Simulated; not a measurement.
## A ladder of settings on C(111) slab, H on the bottom face (80 atoms)

One fixed geometry of C(111) slab, H on the bottom face (80 atoms) is solved on a ladder of settings. A setting counts as converged where the r.m.s. difference of forces stays under 1 % of the r.m.s. force.

Calculated with an electronic-structure code; Kohn-Sham DFT, PBE+D4, PAW (set soft_2), plane waves.

Report form: the programs' logs are mostly left out.

## 1. Set-up

The cell holds 80 atoms: 64 C and 16 H. Its edges and angles: a = 10.089 Å, b = 10.089 Å, c = 15.664 Å, α = 90.0°, β = 90.0°, γ = 120.0°. It derives from C (diamond-structure). Diamond-structure C (a = 3.567 Å), (111) slab of 4 atomic planes, 4 x 4 surface cells, H on the broken bonds of the bottom face, 12 Å of vacuum; displaced by a Gaussian of 0.02 Å. Regions: slab, 64 atoms (64 C); hydrogen, 16 atoms (16 H). Vacuum lies along c.

Before any run, some limits are plain. The main run has no spin polarisation, so any moments at edges, vacancies or dangling bonds can't form in it.

## 2. Plane-wave single point

The first run fixes the reference, at a cutoff of 420 eV.

input.yaml reads:

```yaml
crystal:
  lattice:
    - [10.089, 0.0, 0.0]
    - [-5.0445, 8.73733, 0.0]
    - [0.0, 0.0, 15.66426]
  atoms:
    - { symbol: C, position: [0.33323, 0.92012, 0.48612] }
    - { symbol: C, position: [0.25078, 0.00094, 0.45298] }
    - { symbol: C, position: [0.16558, 0.8344, 0.61785] }
    - { symbol: C, position: [0.3339, 0.91574, 0.58303] }
    - { symbol: C, position: [0.33679, 0.66547, 0.48598] }
    - { symbol: C, position: [0.25229, 0.75159, 0.45481] }
    - { symbol: C, position: [0.16044, 0.5792, 0.61742] }
    - { symbol: C, position: [0.33192, 0.66566, 0.58461] }
[... 68 atom lines left out ...]
    - { symbol: H, position: [0.00143, 0.74878, 0.38255] }
    - { symbol: H, position: [0.75149, 0.24909, 0.38206] }
    - { symbol: H, position: [0.99611, 0.49593, 0.38326] }
    - { symbol: H, position: [0.00104, 0.25007, 0.38312] }
kpoints:
  mp_grid: { grid: [2, 2, 1] }
hamiltonian:
  xc: pbe
  dispersion: d4
scf:
  occupations: { method: gaussian, width: 0.05 }
output:
  forces: true
  populations: true
  dos:
    method: { smearing: { sigma: 0.08 } }
    de: 0.1
    projected:
      site_lists:
        C: [C]
        H: [H]
        slab: [0, 1, 2, 3, 4, 5, 6, 7, 8, 9, 10, 11, 12, 13, 14, 15, 16, 17, 18, 19, 20, 21, 22, 23, 24, 25, 26, 27, 28, 29, 30, 31, 32, 33, 34, 35, 36, 37, 38, 39, 40, 41, 42, 43, 44, 45, 46, 47, 48, 49, 50, 51, 52, 53, 54, 55, 56, 57, 58, 59, 60, 61, 62, 63]
        hydrogen: [64, 65, 66, 67, 68, 69, 70, 71, 72, 73, 74, 75, 76, 77, 78, 79]
  eigenvalues: true
  write_density: true
  write_potential: true
  volumetric_format: npy
  elf: true
```

Launch:

```console
$ dft run input.yaml --threads 4 --pin off --max-ram 8192MiB --backend cpu --events-out ev --progress --plain --runs-dir out
```

It took 34 s on 4 threads of Intel Xeon 6975P-C (Granite Rapids), shared host; peak memory 5.6 GiB; 2.1 min of CPU time.

The program notes that the exchange-correlation potential is rough where the density is thin.

Numbers from this run:

| Property | Result |
| --- | --- |
| free energy | -16279.5332 eV |
| free energy per atom | -203.4942 eV/atom |
| SCF cycles | 20 |
| r.m.s. force component | 1.808 eV/Å |
| longest force | 5.745 eV/Å |
| Fermi energy | 0.6436 eV |
| levels partly filled by over 2 per cent | 34 |
| spilling of the projection | 0.006903 |

The r.m.s. force component of 1.8 eV/Å sets the scale for the differences below.

## 3. Dispersion D3(BJ)+ATM

One dispersion term is swapped for another; the reference holds D4. Such a term doesn't depend on the density, so the levels stay.

This step: Kohn-Sham DFT, PBE+D3(BJ) with three-body term, PAW (set soft_2), plane waves.

Changes to input.yaml since step 2:

```diff
@@ -11,3 +11,3 @@
   xc: pbe
-  dispersion: d4
+  dispersion: d3bjatm
 scf:
@@ -18,3 +18,3 @@
   dos:
-    method: { smearing: { sigma: 0.08 } }
+    method: { smearing: { sigma: 0.15 } }
     de: 0.1
@@ -27,5 +27 @@
   eigenvalues: true
-  write_density: true
-  write_potential: true
-  volumetric_format: npy
-  elf: true
```

The job ended after 31 s (4 threads; peak memory 5.6 GiB).

Forces differ from the reference by 16 meV/Å r.m.s., 0.89 % of their size.

## 4. Accuracy high

The program's preset is set to high. The cutoff stays at 420 eV, so this doesn't test the plane-wave basis.

This step: Kohn-Sham DFT, PBE+D4, PAW (set soft_2), plane waves.

Changes to input.yaml since step 3:

```diff
@@ -11,3 +11,3 @@
   xc: pbe
-  dispersion: d3bjatm
+  dispersion: d4
 scf:
@@ -18,3 +18,3 @@
   dos:
-    method: { smearing: { sigma: 0.15 } }
+    method: { smearing: { sigma: 0.1 } }
     de: 0.1
@@ -27 +27,2 @@
   eigenvalues: true
+accuracy: high
```

The job ended after 28 s (4 threads; peak memory 5.7 GiB; 1.8 min of CPU time).

Forces differ from the reference by 0.027 meV/Å r.m.s., 0.0015 % of their size, well within a tolerance of 1 %.

## 5. Functional revPBE+D4

This functional strengthens the gradient correction of exchange, which tends to weaken binding against PBE. Besides, the parameters of the dispersion term change with the functional.

This step: Kohn-Sham DFT, revPBE+D4, PAW (set soft_2), plane waves.

Changes to input.yaml since step 4:

```diff
@@ -10,3 +10,3 @@
 hamiltonian:
-  xc: pbe
+  xc: revpbe
   dispersion: d4
@@ -18,3 +18,3 @@
   dos:
-    method: { smearing: { sigma: 0.1 } }
+    method: { smearing: { sigma: 0.15 } }
     de: 0.1
@@ -27,2 +27 @@
   eigenvalues: true
-accuracy: high
```

Run time: 33 s. Hardware: 4 threads; peak memory 5.6 GiB; 2 min of CPU time.

Forces differ from the reference by 33 meV/Å r.m.s., 1.9 % of their size.

## 6. Own harder PAW set (820 eV)

Another set of potentials is tried, to see how much of the result hangs on them. Both sets freeze the same number of core electrons. Besides, the cutoff goes from 420 to 820 eV.

This step: Kohn-Sham DFT, PBE+D4, PAW (dft set), plane waves.

Changes to input.yaml since step 5:

```diff
@@ -10,4 +10,5 @@
 hamiltonian:
-  xc: revpbe
+  xc: pbe
   dispersion: d4
+  pseudopotentials: { kind: paw, source: dft }
 scf:
@@ -18,3 +19,3 @@
   dos:
-    method: { smearing: { sigma: 0.15 } }
+    method: { smearing: { sigma: 0.08 } }
     de: 0.1
```

Elapsed: 88 s, on 4 threads; peak memory 6 GiB; 5.4 min of CPU time.

The program notes that it cut back its work space to fit the memory limit.

Keys that differ from the reference: hamiltonian.pseudopotentials.kind = "paw" and hamiltonian.pseudopotentials.source = "dft".

Forces differ from the reference by 2.1 meV/Å r.m.s., 0.12 % of their size. It took 88 s and 20 cycles; the reference's time can't be set against it, since the two runs asked for unlike analyses.

## 7. Another try, on a changed input

A doubtful change is made on purpose, to see how the program answers.

This step: Kohn-Sham DFT, PBE+D4, PAW (set soft_2), localised support functions (low).

input.yaml, the sections that differ from step 6:

```yaml
hamiltonian:
  xc: pbe
  dispersion: d4
scf:
  occupations: { method: gaussian, width: 0.05 }
  eigensolver: { kind: { support_functions: { accuracy: low } } }
  mixing: { beta: 1.0, preconditioner: none, ndim: 1 }
  max_iter: 100
output:
  forces: true
# crystal, kpoints: as in step 6
```

Run time: 2.2 min. Hardware: 4 threads; peak memory 2.7 GiB.

Residual by cycle:

cycle, log10 residual and a bar from the least value:
```
        1        1.9 ####
        5        5.1 #############################
        9        5.2 ##############################
       13        5.2 #############################
       17        5.1 #############################
       21        5.2 #############################
       25        5.2 ##############################
       29        5.2 #############################
       33        5.1 #############################
       37        5.2 #############################
       41        3.4 ################
       45        1.3
```

The run was cut off at its time limit.

After 45 cycles the residual stands at 21.

The change made on purpose: support_functions.accuracy = "low", scf.mixing.beta = 1.0, scf.mixing.ndim = 1 and scf.mixing.preconditioner = "none".

## 8. Other settings

Changed here: scf.mixing.algorithm = "anderson", scf.mixing.beta = 0.2, scf.mixing.ndim = 4 and total_charge = 1.

This step: Kohn-Sham DFT, PBE+D4, PAW (set soft_2), plane waves.

input.yaml, the sections that differ from step 7:

```yaml
scf:
  occupations: { method: gaussian, width: 0.05 }
  mixing: { algorithm: anderson, beta: 0.2, ndim: 4 }
output:
  forces: true
  populations: intrinsic
  dos:
    method: { smearing: { sigma: 0.15 } }
    de: 0.1
    projected:
      site_lists:
        C: [C]
        H: [H]
        slab: [0, 1, 2, 3, 4, 5, 6, 7, 8, 9, 10, 11, 12, 13, 14, 15, 16, 17, 18, 19, 20, 21, 22, 23, 24, 25, 26, 27, 28, 29, 30, 31, 32, 33, 34, 35, 36, 37, 38, 39, 40, 41, 42, 43, 44, 45, 46, 47, 48, 49, 50, 51, 52, 53, 54, 55, 56, 57, 58, 59, 60, 61, 62, 63]
        hydrogen: [64, 65, 66, 67, 68, 69, 70, 71, 72, 73, 74, 75, 76, 77, 78, 79]
  eigenvalues: true
total_charge: 1
# crystal, kpoints, hamiltonian: as in step 7
```

Run time: 38 s. Hardware: 4 threads; peak memory 5.6 GiB; 2.3 min of CPU time.

Forces differ from the reference by 131 meV/Å r.m.s., 7.2 % of their size.

## 9. Cost against change

Differences are against the plane-wave reference (Kohn-Sham DFT, PBE+D4, PAW (set soft_2), plane waves), whose r.m.s. force component is 1.81 eV/Å. Energies are set beside the reference only for runs with its functional, potentials and electron count. Times are for 4 threads of Intel Xeon 6975P-C (Granite Rapids), shared host. The reference's time includes ELF and grids, which some other runs skip.

| run | Δ force, r.m.s. (meV/Å) | share of r.m.s. force (%) | Δ energy (meV/atom) | cycles | time | host memory (GiB) |
| --- | --- | --- | --- | --- | --- | --- |
| reference | - | - | - | 20 | 34 s | 5.6 |
| dispersion D3(BJ)+ATM | 16.0 | 0.887 | - | 20 | 31 s | 5.6 |
| accuracy high | 0.027 | 0.0015 | 0 | 19 | 28 s | 5.7 |
| functional revPBE+D4 | 33.5 | 1.85 | - | 19 | 33 s | 5.6 |
| own harder PAW set (820 eV) | 2.13 | 0.118 | - | 20 | 88 s | 6.0 |
| scf.mixing.algorithm = "anderson", scf.mixing.beta = 0.2, scf.mixing.ndim = 4 and total_charge = 1 | 131 | 7.24 | - | 35 | 38 s | 5.6 |

## 10. What the reference run shows

The comparisons rest on this run, so its electronic structure is set out here.

Neighbours are counted within 1.85 Å (C-C), 1.34 Å (C-H).

Length of the force by element and coordination:

| element | coordination | atoms | mean length of the force (eV/Å) | spread | least | most |
| --- | --- | --- | --- | --- | --- | --- |
| C | all | 64 | 3.16 | 1.44 | 0.792 | 5.75 |
| C | 3 | 16 | 4.18 | 0.223 | 3.80 | 4.53 |
| C | 4 | 48 | 2.82 | 1.51 | 0.792 | 5.75 |
| H | all | 16 | 0.795 | 0.497 | 0.168 | 1.76 |

Löwdin charges by element and coordination (they lack the spilled electrons, 0.023 e an atom on average):

| element | coordination | atoms | mean charge (e) | spread | least | most |
| --- | --- | --- | --- | --- | --- | --- |
| C | all | 64 | -0.0118 | 0.0749 | -0.149 | 0.0901 |
| C | 3 | 16 | 0.0195 | 0.0259 | -0.0309 | 0.0818 |
| C | 4 | 48 | -0.0222 | 0.0825 | -0.149 | 0.0901 |
| H | all | 16 | 0.165 | 0.0127 | 0.137 | 0.184 |

By region:

| region | atoms | mean length of the force (eV/Å) |
| --- | --- | --- |
| slab | 64 | 3.16 |
| hydrogen | 16 | 0.795 |

Density of states as counts of states in windows of 1 eV (from the Fermi level), total and the larger projections:

| from (eV) | to (eV) | total | slab | C p | C s | H s | hydrogen |
| --- | --- | --- | --- | --- | --- | --- | --- |
| -18 | -17 | 8.3 | 8.0 | 2.7 | 5.3 | 0.2 | 0.2 |
| -17 | -16 | 10.8 | 10.4 | 3.9 | 6.4 | 0.3 | 0.3 |
| -16 | -15 | 10.2 | 9.8 | 3.8 | 6.0 | 0.3 | 0.3 |
| -15 | -14 | 9.0 | 8.7 | 3.7 | 5.0 | 0.3 | 0.3 |
| -14 | -13 | 12.1 | 11.4 | 5.2 | 6.2 | 0.6 | 0.6 |
| -13 | -12 | 5.5 | 5.4 | 3.8 | 1.6 | 0.0 | 0.0 |
| -12 | -11 | 16.6 | 15.7 | 10.2 | 5.5 | 0.7 | 0.7 |
| -11 | -10 | 19.0 | 17.4 | 11.8 | 5.6 | 1.5 | 1.5 |
| -10 | -9 | 7.1 | 6.6 | 4.7 | 1.9 | 0.4 | 0.4 |
| -9 | -8 | 10.2 | 9.6 | 8.8 | 0.9 | 0.5 | 0.5 |
| -8 | -7 | 27.7 | 25.6 | 22.6 | 3.1 | 1.9 | 1.9 |
| -7 | -6 | 15.4 | 14.8 | 14.0 | 0.8 | 0.6 | 0.6 |
| -6 | -5 | 35.6 | 32.0 | 29.8 | 2.2 | 3.4 | 3.4 |
| -5 | -4 | 24.5 | 22.8 | 21.8 | 1.0 | 1.6 | 1.6 |
| -4 | -3 | 15.4 | 15.2 | 14.6 | 0.6 | 0.1 | 0.1 |
| -3 | -2 | 10.8 | 10.8 | 10.4 | 0.4 | 0.0 | 0.0 |
| -2 | -1 | 3.0 | 3.0 | 3.0 | 0.0 | 0.0 | 0.0 |
| -1 | 0 | 14.0 | 13.5 | 11.8 | 1.7 | 0.4 | 0.4 |
| 0 | 1 | 19.0 | 18.2 | 16.1 | 2.1 | 0.6 | 0.6 |
| 1 | 2 | 0.0 | 0.0 | 0.0 | 0.0 | 0.0 | 0.0 |
| 2 | 3 | 3.5 | 0.8 | 0.6 | 0.2 | 0.7 | 0.7 |
| 3 | 4 | 6.0 | 1.5 | 1.0 | 0.6 | 1.5 | 1.5 |
| 4 | 5 | 10.8 | 2.5 | 1.5 | 0.9 | 2.0 | 2.0 |

The curve was stored every 0.100 eV, coarse against its broadening of 0.08 eV, so these counts are rough.

Between -21 and -18 eV lie 14 more states.

The levels nearest the highest filled one (over half full), pooled over k-points and spins:

| level less the highest filled one (eV) | occupation |
| --- | --- |
| -0.0231 | 1.51 |
| -0.021 | 1.48 |
| -0.0189 | 1.44 |
| -0.0093 | 1.24 |
| -0.0087 | 1.23 |
| 0 | 1.04 |
| 0.0024 | 0.982 |
| 0.0045 | 0.935 |
| 0.0059 | 0.903 |
| 0.0096 | 0.822 |
| 0.0163 | 0.677 |
| 0.0184 | 0.635 |

Planar average of the electrostatic potential energy along the normal, with the Fermi level as zero, after a running mean with a triangular window 4 Å wide at its base:

| height (Å) | potential energy (eV) |
| --- | --- |
| 0.0 | 4.34 |
| 0.4 | 4.22 |
| 0.9 | 4.09 |
| 1.3 | 3.97 |
| 1.7 | 3.84 |
| 2.2 | 3.72 |
| 2.6 | 3.59 |
| 3.0 | 3.45 |
| 3.5 | 3.29 |
| 4.1 | 2.90 |
| 4.5 | 2.40 |
| 4.9 | 1.52 |
| 5.4 | -0.14 |
| 5.8 | -2.56 |
| 6.2 | -5.13 |
| 6.7 | -7.54 |
| 7.1 | -9.65 |
| 7.5 | -10.98 |
| 8.0 | -11.34 |
| 8.4 | -11.19 |
| 8.8 | -10.75 |
| 9.3 | -9.57 |
| 9.7 | -7.41 |
| 10.2 | -4.56 |
| 10.6 | -1.56 |
| 11.0 | 1.26 |
| 11.5 | 3.47 |
| 12.0 | 4.91 |
| 12.5 | 5.13 |
| 12.9 | 5.10 |
| 13.3 | 5.00 |
| 13.8 | 4.88 |
| 14.2 | 4.76 |
| 14.6 | 4.64 |
| 15.1 | 4.51 |
| 15.5 | 4.39 |

Valence density in the ca plane at fractional y = 0.000, with atoms of C and H within 0.2 Å of it. It is the smooth field of the valence electrons, not physical close to the nuclei.

Values in e/Å³, 13 rows by 16 columns, each cell a mean:
```
0.0 0.0 0.0 0.0 0.0 0.1 0.8 1.3 0.3 0.4 0.2 0.0 0.0 0.0 0.0 0.0
0.0 0.0 0.0 0.0 0.0 0.0 0.1 0.6 0.5 1.1 0.5 0.0 0.0 0.0 0.0 0.0
0.0 0.0 0.0 0.0 0.0 0.1 0.8 1.2 0.3 0.4 0.2 0.0 0.0 0.0 0.0 0.0
0.0 0.0 0.0 0.0 0.0 0.2 1.3 1.5 0.3 0.2 0.1 0.0 0.0 0.0 0.0 0.0
0.0 0.0 0.0 0.0 0.0 0.0 0.2 0.7 0.4 1.0 0.5 0.0 0.0 0.0 0.0 0.0
0.0 0.0 0.0 0.0 0.0 0.1 0.5 1.0 0.3 0.6 0.3 0.0 0.0 0.0 0.0 0.0
0.0 0.0 0.0 0.0 0.0 0.2 1.5 1.6 0.3 0.2 0.1 0.0 0.0 0.0 0.0 0.0
0.0 0.0 0.0 0.0 0.0 0.0 0.3 0.9 0.4 0.8 0.4 0.0 0.0 0.0 0.0 0.0
0.0 0.0 0.0 0.0 0.0 0.0 0.3 0.9 0.4 0.7 0.3 0.0 0.0 0.0 0.0 0.0
0.0 0.0 0.0 0.0 0.0 0.2 1.5 1.6 0.3 0.2 0.1 0.0 0.0 0.0 0.0 0.0
0.0 0.0 0.0 0.0 0.0 0.1 0.5 1.1 0.4 0.6 0.3 0.0 0.0 0.0 0.0 0.0
0.0 0.0 0.0 0.0 0.0 0.0 0.2 0.7 0.5 1.0 0.5 0.0 0.0 0.0 0.0 0.0
0.0 0.0 0.0 0.0 0.0 0.2 1.3 1.5 0.3 0.2 0.1 0.0 0.0 0.0 0.0 0.0
```
Columns run along c (15.7 Å), rows up along a (10.1 Å). Atoms in or near the plane, at fractional coordinates: C at (0.45, 0.25), C at (0.45, 0.50), C at (0.45, 0.75), C at (0.45, 0.00), H at (0.38, 0.25), H at (0.38, 0.50), H at (0.38, 0.75), H at (0.38, 0.00).

Electrostatic potential energy in the ca plane at fractional y = 0.000, with atoms of C and H within 0.2 Å of it. With pseudopotentials it is smooth inside the atoms' cores, unlike the true potential.

Ten even steps from '0' (-31 eV) to '9' (6 eV), each cell a mean:
```
99999999999999984330027888889999999999999999
99999999999999998875467887778999999999999999
99999999999999999988766776567999999999999999
99999999999999999887667876667999999999999999
99999999999999987662247888888999999999999999
99999999999999972010016888899999999999999999
99999999999999984230027888889999999999999999
99999999999999988875467887778999999999999999
99999999999999999988767876557999999999999999
99999999999999999887667876667999999999999999
99999999999999987662247888888999999999999999
99999999999999871010016888889999999999999999
99999999999999984330027888889999999999999999
99999999999999988875467887778999999999999999
99999999999999999988656776567999999999999999
99999999999999999887666777678999999999999999
99999999999999987762147888889999999999999999
99999999999999982010016888899999999999999999
99999999999999984330026888889999999999999999
99999999999999988875467887778999999999999999
99999999999999999988656776567999999999999999
99999999999999998887667776667999999999999999
99999999999999987662247888888999999999999999
99999999999999871010016888899999999999999999
```
Columns run along c (15.7 Å; values clipped at the 3rd and 97th percentile), rows up along a (10.1 Å). Atoms in or near the plane, at fractional coordinates: C at (0.45, 0.25), C at (0.45, 0.50), C at (0.45, 0.75), C at (0.45, 0.00), H at (0.38, 0.25), H at (0.38, 0.50), H at (0.38, 0.75), H at (0.38, 0.00).

Mean Löwdin charges: C -0.01, H +0.16 e (they miss 0.69 % of the electrons, so they add up to more than the cell's charge). Charges this small depend on the projection, at times even in sign. Within 0.4 eV of the Fermi level the largest share is C p (85 % of the projected weight). The potential slopes across the vacuum by 0.29 eV/Å: the slab bears a dipole, and with periodic images along the normal there is no flat vacuum level to read.

(Part 1 of 2 ends here.)

[Logs are printed without paths, hosts, clocks, repeated set-up lines and the standing remarks that a program may print on its own settings, such as how far it seeks lower states.]

[Hosts, paths, dates, database ids (printed as entryN), source tags and the programs' standing remarks are cut or masked in the printed files.]
